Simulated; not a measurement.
# OCH3 on Zr(0001), fcc start, 2x2 cell: work function, bands and core levels, part 4 of 5

What would XPS and UPS show for OCH3 on Zr(0001), fcc start, 2x2 cell?

DFT, PBE, plane-wave PAW, default files, scalar-relativistic.

So far, work function, upper face (eV): step 2 (the clean face) 4.16; step 3 (relaxation) 3.00.

## Step 4: Layer-resolved bands, DOS and potential (continued)

Maxima picked by a test of local sharpness, so broad peaks and shoulders can be missing; peaks within 0.45 eV of a curve's cut are left out. Valence peaks, by row:

```csv
photon energy (eV),binding energy (eV),height (% of the maximum within 13 eV),main shell,its share (%)
21.2,8.3,38.69,C 2p,45.27
21.2,4.9,29.7,O 2p,49.06
21.2,1.95,74.16,Zr 4d,98.77
21.2,0.85,100,Zr 4d,99.27
100,26.8,38.4,Zr 4p,95.56
100,21.85,35.97,O 2s,83.5
100,13.75,32.06,C 2s,53.33
100,8.35,100,O 2p,74.47
100,4.9,94.53,O 2p,89.55
100,2.05,8.499,O 2p,34.2
100,0.8,7.876,Zr 4d,48.24
600,26.8,470.7,Zr 4p,99.49
600,21.85,19.07,O 2s,66.52
600,13.75,8.144,C 2s,50.09
600,8.35,6.933,O 2p,50.51
600,4.9,9.418,O 2p,42.27
600,1.95,75.48,Zr 4d,94.84
600,0.85,100,Zr 4d,97.14
1487,26.8,1050,Zr 4p,99.75
1487,21.9,25.38,O 2s,49.82
1487,13.75,8.256,C 2s,42.66
1487,8.35,4.649,Zr 4d,31.19
1487,4.9,8.022,Zr 4d,41.63
1487,1.95,77.74,Zr 4d,88.87
1487,0.85,100,Zr 4d,93.96
5415,26.8,3055,Zr 4p,99.82
5415,21.95,56.59,Zr 4p,60.53
5415,13.75,14.57,C 2s,33.49
5415,8.35,7.03,Zr 4p,33.68
5415,2.1,100,Zr 5s,50.77
5415,0.8,98.92,Zr 4d,68.05
```

From the Fermi level. The planar mean, electrostatic potential by z:

```
z (Å)  planar mean, electrostatic potential (eV)
  0.0                                       3.58
  0.5                                       3.81
  1.0                                       4.05
  1.5                                       4.20
  2.0                                       4.20
  2.5                                       4.20
  3.0                                       4.20
  3.5                                       4.19
  4.0                                       4.17
  4.5                                       4.11
  5.0                                       3.93
  5.5                                       3.40
  6.0                                       1.97
  6.5                                      -1.85
  7.0                                      -11.5
  7.5                                      -18.0
  8.0                                      -11.0
  8.5                                      -1.54
  9.0                                     -0.739
  9.5                                      -8.88
 10.0                                      -17.7
 10.5                                      -12.9
 11.0                                      -2.48
 11.5                                     0.0519
 12.0                                      -5.12
 12.5                                      -15.8
 13.0                                      -16.0
 13.5                                      -5.42
 14.0                                     -0.907
 14.5                                      -6.40
 15.0                                      -16.6
 15.5                                      -15.5
 16.0                                      -5.61
 16.5                                      -1.03
 17.0                                       1.62
 17.5                                       1.61
 18.0                                     -0.164
 18.5                                      0.760
 19.0                                       2.66
 19.5                                       2.94
 20.0                                       2.99
 20.5                                       3.00
 21.0                                       3.00
 21.5                                       3.00
 22.0                                       3.00
 22.5                                       3.00
 23.0                                       3.00
 23.5                                       3.00
 24.0                                       3.00
 24.5                                       3.03
 25.0                                       3.25
 25.5                                       3.48
```

The intensity has structure finer than the step of the table below, so its rows give means over 2 eV, whole bins alone (the curve runs from -29.5 to 1.43 eV). Peaks (eV: height): C K -8.3: 98.7, -4.9: 30.0; C K, E along x -8.3: 120, -4.9: 44.9; C K, E along y -8.3: 120, -4.9: 44.9; C K, E along z -21.9: 12.4, -8.4: 65.5; O K -8.4: 87.9, -4.9: 98.1.

Shapes are the site's partial DOS without matrix elements, which overweights lines from ligand s bands. The intensity by emission energy less the core level's binding energy, zero at the Fermi level; means over each step; 7 of 9 lines; values in % of the unpolarised maximum:

```
emission energy less the core level's binding energy (eV)    C K  C K, E along x  C K, E along y  C K, E along z    O K  O K, E along x  O K, E along y
                                                      -28  0.147          0.0283          0.0283           0.384  0.396           0.407           0.407
                                                      -26  0.107          0.0280          0.0280           0.265  0.313           0.359           0.359
                                                      -24  0.208          0.0251          0.0251           0.575  0.128          0.0643          0.0643
                                                      -22   2.16          0.0320          0.0320            6.43  0.716          0.0529          0.0529
                                                      -20  0.304          0.0433          0.0433           0.826  0.170          0.0615          0.0615
                                                      -18  0.113          0.0624          0.0624           0.215  0.145          0.0818          0.0818
                                                      -16  0.157          0.0981          0.0981           0.276  0.323           0.121           0.121
                                                      -14   1.29           0.178           0.178            3.52   3.62           0.203           0.203
                                                      -12  0.483           0.430           0.430           0.590  0.882           0.442           0.442
                                                      -10   2.65            2.88            2.88            2.20   3.51            2.45            2.45
                                                       -8   36.2            42.6            42.6            23.3   35.1            27.9            27.9
                                                       -6   5.06            7.26            7.26           0.653   16.0            23.2            23.2
                                                       -4   6.54            9.61            9.61           0.394   23.2            34.5            34.5
                                                       -2  0.547           0.348           0.348           0.944   2.88            3.92            3.92
                                                        0  0.249           0.221           0.221           0.297   1.10            1.37            1.37
```

Window up to 1.5 eV. Shell moments, by row:

```csv
element,shell,occupied states an atom,centre of occupied part (eV),rms width of occupied part (eV),centre up to the window's top (eV),rms width up to the window's top (eV)
H,1s,0.8019,-8.922,4.076,-8.655,4.324
C,2s,1.061,-15.15,3.904,-14.55,4.88
C,2p,3.183,-8.477,3.679,-8.42,3.738
O,2s,1.646,-20.36,4.542,-20.18,4.909
O,2p,4.821,-7.127,3.4,-6.914,3.597
Zr,5s,0.8476,-3.605,4.967,-2.922,4.83
Zr,4p,5.911,-26.82,0.3257,-26.82,0.3257
Zr,5p*,0.1434,-2.65,4.513,-0.6484,3.419
Zr,4d,3.087,-1.804,3.406,-0.6464,2.874
```

The spectra weight each projected shell by its atomic cross section (Dirac–Hartree–Slater) and angular factor, for linear light with the analyser at 0° from the polarisation. Broadening, on top of any smearing of the DOS itself: a Gaussian of 0.35 eV and a Lorentzian of 0.05 eV plus 0.03 times the binding energy (full widths), Fermi edge at 77 K. Each atom is damped by exp[−depth/(λ cos θ)], θ = 0° from the normal, λ from the universal curve. Curves are cut 10 eV under the photon energy, above any shell that the free atom's threshold puts out of reach, or at the lower edge of the window: 11.2 eV at 21.2 eV, 29.5 eV at 100 eV, 29.5 eV at 600 eV, 29.5 eV at 1486.7 eV and 29.5 eV at 5414.7 eV. A star in tables and legends marks shells that hold the states left over by the projection (0.8 % of the filled ones), a stand-in for orbitals that the files don't project on. Dipole terms alone, which is rough above 3 keV; no background, satellites or final-state effects.

Share of each shell in the spectrum's area (%), by photon energy:

```csv
shell,21.2 eV,100 eV,600 eV,1486.7 eV,5414.7 eV
H 1s,3.6,1.7,0.0,0.0,0.0
C 2s,0.0,6.9,0.5,0.2,0.1
C 2p,6.8,7.4,0.1,0.0,0.0
O 2s,0.0,15.5,1.9,1.0,0.6
O 2p,8.1,41.7,0.6,0.1,0.0
Zr 5s,0.2,2.6,1.1,1.4,3.0
Zr 4p,0.0,21.4,76.8,87.8,93.7
Zr 4d,81.2,2.6,19.0,9.4,2.5
```

Cross sections used, in Mb an electron:

```csv
shell,21.2 eV,100 eV,600 eV,1486.7 eV,5414.7 eV
H 1s,1.9,0.019,6.2e-5,3.0e-6,3.7e-8
C 2s,0.58,0.18,0.0035,3.1e-4,6.8e-6
C 2p,2.7,0.079,2.7e-4,9.8e-6,5.9e-8
O 2s,-,0.26,0.0091,9.4e-4,2.4e-5
O 2p,2.7,0.29,0.0014,6.3e-5,4.6e-7
Zr 5s,0.033,0.016,0.0011,2.2e-4,1.8e-5
Zr 4p,-,0.067,0.012,0.0024,1.1e-4
Zr 4d,5.5,0.029,0.0064,5.6e-4,6.9e-6
```

Regions along c: top from 15.9 to 22.3 Å, middle from 10.5 to 15.3 Å, bottom from 3.5 to 9.9 Å. The top region begins above the slab's first layer, so it holds the added atoms alone, and the space between regions isn't listed.

States with weight above 0.08 nearest the zero at Γ of the zone, within the window kept, -5.2 to 1.8 eV (levels that the program groups as degenerate share a row):

```csv
E (eV),"weight, total","weight, top","weight, middle","weight, bottom"
-0.30,0.89,0.33,0.30,0.22
-0.01,0.92,0.17,0.09,0.65
0.25,0.13,0.02,0.06,0.04
0.52,0.88,0.04,0.24,0.45
0.61,0.98,0.06,0.50,0.38
0.81,0.83,0.02,0.52,0.17
0.81,0.83,0.02,0.52,0.17
0.85,0.88,0.01,0.50,0.18
0.85,0.88,0.01,0.50,0.18
0.90,0.35,0.02,0.17,0.11
```

The largest force component on a free atom is 0.015 eV/Å, so the atoms are at rest for these settings too. At the Fermi level the DOS is 27.21 states/eV a cell, and on the broadened curves Zr 4d holds 86 % of the total there.

## Step 5: Z+1 stand-in on atom 7

System of this step: Zr15NbH3CO. The cell holds 21 atoms: 3 H, 1 C, 1 O, 15 Zr and 1 Nb. Its edges and angles: a = 6.460 Å, b = 6.460 Å, c = 25.705 Å, α = 90.0°, β = 90.0°, γ = 60.0°. It derives from Zr. Regions: ad, 5 atoms (3 H, 1 C and 1 O); L1, 4 atoms (3 Zr and 1 Nb); L2, 4 atoms (4 Zr); L3, 4 atoms (4 Zr); rest, 4 atoms (4 Zr). Vacuum lies along c.

An atom with a screened core hole acts much like the next element, so total energies with that element on different sites give core-level shifts.

Input file input.yaml:

```yaml
crystal:
  lattice:
    - [6.46, 0.0, 0.0]
    - [3.23, 5.5945241084, 0.0]
    - [0.0, 0.0, 25.705]
  atoms:
    - { symbol: H, position: [0.3514156433, 0.0876674342, 0.7121057093] }
    - { symbol: H, position: [0.0608881403, 0.3514317287, 0.7120979248] }
    - { symbol: H, position: [0.087652196, 0.0609033341, 0.7120925962] }
    - { symbol: C, position: [0.1666634844, 0.1666653227, 0.6977682843] }
    - { symbol: O, position: [0.1667064775, 0.1666596021, 0.6415239757] }
    - { symbol: Zr, position: [-0.0014344162, -0.0015985171, 0.5925058555] }
    - { symbol: Nb, position: [0.5030399021, -0.0014369231, 0.5925104444] }
    - { symbol: Zr, position: [-0.0016000793, 0.503030251, 0.5925074672] }
    - { symbol: Zr, position: [0.5000285433, 0.499996545, 0.5879796302] }
    - { symbol: Zr, position: [0.837439718, 0.3311939582, 0.4965035724] }
    - { symbol: Zr, position: [0.3312148269, 0.3313833514, 0.4965070975] }
    - { symbol: Zr, position: [0.8333499889, 0.8333298872, 0.4955261728] }
    - { symbol: Zr, position: [0.3313898551, 0.8374177733, 0.4965057988] }
    - { symbol: Zr, position: [0.0, 0.0, 0.392336121] }
    - { symbol: Zr, position: [0.5, 0.0, 0.392336121] }
    - { symbol: Zr, position: [0.0, 0.5, 0.392336121] }
    - { symbol: Zr, position: [0.5, 0.5, 0.392336121] }
    - { symbol: Zr, position: [0.833333333, 0.333333333, 0.291772029] }
    - { symbol: Zr, position: [0.333333333, 0.333333333, 0.291772029] }
    - { symbol: Zr, position: [0.833333333, 0.833333333, 0.291772029] }
    - { symbol: Zr, position: [0.333333333, 0.833333333, 0.291772029] }
kpoints:
  mp_grid: { grid: [6, 6, 1] }
scf:
  occupations: { method: fermi_dirac, width: 0.05 }
  n_extra_bands: 18
hamiltonian:
  xc: pbe
  pseudopotentials: { kind: paw }
output:
  forces: true
  write_potential: true
  volumetric_format: []
efield:
  axis: 3
  dipole_correction: true
```

Launch:

```
dft run input.yaml --threads 8 --pin off --max-ram 20480MiB --backend cpu --events-out ev --progress --plain --runs-dir out
```

Numbers of over 12 decimals in the logs are rounded to 6 here.

What it wrote:

```text
[...]
Crystal: 21 atoms, lattice volume = 928.995 Å³
Basis set: ecut = 420 eV, 18133 PW (Γ), exchange–correlation on 90×90×360 points (8 copies of the dense FFT grid, shifted against one another)
Bands: 121, of which v1, the nominal top of the filled ones, is band 103 counted from 1 (102 counted from 0)
Symmetry: 1 space group operations
[...]
k-points: 20 of 36 (time reversal used)
[...]
SCF iter   1: F=—  HF=-68170.004038 eV  |F-HF|=—  |Δ(HF+E_count)|=         —  Δρ=4.88e-3  dr2=1.15e0  ethr=1.77e-3  p=0.161 e·Å  D=3.14e-2 V/Å  ΔV_dip=-0.81 eV  dr2_dipole=3.62e-2  V_vac-E_F(+/−)=3.33/4.15 eV  ⟨swp⟩=8.6  Hψ=10393  notcnv=0
[...]
SCF iter   9: F=-68169.955565 eV  HF=-68169.955565 eV  |F-HF|=8.54e-9  |Δ(HF+E_count)|=   7.55e-8  Δρ=1.26e-6  dr2=3.68e-8  ethr=4.85e-11  p=0.235 e·Å  D=4.57e-2 V/Å  ΔV_dip=-1.17 eV  dr2_dipole=3.67e-10  V_vac-E_F(+/−)=3.03/4.20 eV  ⟨swp⟩=15.6  Hψ=19039  notcnv=0
[...]
SCF 1 converged in 9 iterations: F = -68169.955565 eV  dr2 = 3.68e-8
[...]
SCF converged after 9 iterations
Free energy (F): -68169.955565 eV
[...]
Internal energy: -68169.725543 eV  (E = F + TS)
E sigma→0 (E₀):  -68169.840554 eV
Entropy (-TS):   -0.230023 eV (-10.953 meV/atom)
Fermi energy:    3.822259 eV
Dipole field:    D = 0.045679 V/Å  (p = 0.234513 e·Å, saw-weighted, corrected)
Work function:   Φ+ = 3.0297 eV   Φ− = 4.2037 eV
[...]
--- Forces (eV/Å), atoms counted from 1 ---
  atom   1  H     -0.02809340     0.01025920    -0.04005828
  atom   2  H     -0.00822655    -0.00085199    -0.00926489
  atom   3  H     -0.00215168     0.00639834    -0.00657650
  atom   4  C      0.04680645    -0.02534375     0.02615074
  atom   5  O      0.08345148    -0.04104312    -0.23062175
  atom   6  Zr    -0.07335105     0.03934718     0.20360596
  atom   7  Nb     0.00258575    -0.00228794    -0.87495168
  atom   8  Zr    -0.06914479     0.04357025     0.20311696
  atom   9  Zr     0.01285503    -0.00840396     0.18523526
  atom  10  Zr     0.01225961    -0.00755360    -0.15612109
  atom  11  Zr    -0.00634440    -0.34463819     0.20600007
  atom  12  Zr    -0.24799999     0.14226063     0.16586667
  atom  13  Zr     0.29519051     0.17737977     0.20579184
  atom  14  Zr     0.02626103     0.00982907    -0.51258496
  atom  15  Zr    -0.04315535     0.02611540    -0.45000502
  atom  16  Zr     0.00301508    -0.02743926    -0.51269893
  atom  17  Zr    -0.01530551     0.00902089    -0.45765218
  atom  18  Zr    -0.03705577     0.02181170     0.54777388
  atom  19  Zr     0.04508169     0.03036614     0.52674747
  atom  20  Zr     0.00760569    -0.00449977     0.45359587
  atom  21  Zr    -0.00428439    -0.05429509     0.52676903
  max |Σ_I F_I| component: 1.18e-4 eV/Å
--- Band table (eV; the first three rows and the last of 20) ---
  k-point 0: bands = [... 99 lower, 3.8590, 4.0155, 4.3158, 4.3792, 4.4263, 4.4438, 4.4958, 4.5070, ... 14 higher]
  k-point 1: bands = [... 99 lower, 3.8420, 3.9833, 4.1083, 4.1432, 4.2204, 4.2671, 4.3439, 4.4368, ... 14 higher]
  k-point 2: bands = [... 99 lower, 3.6782, 3.7461, 3.7896, 3.8282, 3.8973, 3.9275, 4.0108, 4.0898, ... 14 higher]
  k-point 19: bands = [... 99 lower, 3.3856, 3.4781, 3.5163, 3.5900, 3.6698, 3.7619, 3.7835, 3.9215, ... 14 higher]
```

Elapsed: 44 s, on 8 threads of Arm Neoverse V2, shared host; peak memory 4.9 GiB.

Numbers from this step:

- free energy: -68169.9556 eV
- energy at zero smearing: -68169.8406 eV
- smearing term TS: 0.2300 eV
- Fermi energy: 3.822 eV

(Continued in part 5 of 5.)

[Logs are printed without paths, hosts, clocks, repeated set-up lines and the standing remarks that a program may print on its own settings, such as how far it seeks lower states.]

[Hosts, paths, dates, database ids (printed as entryN), source tags and the programs' standing remarks are cut or masked in the printed files.]

[Maps of the electrostatic potential energy from the program leave out the sawtooth potential of an applied field or a dipole correction, so their vacuum need not be flat; work functions include it.]
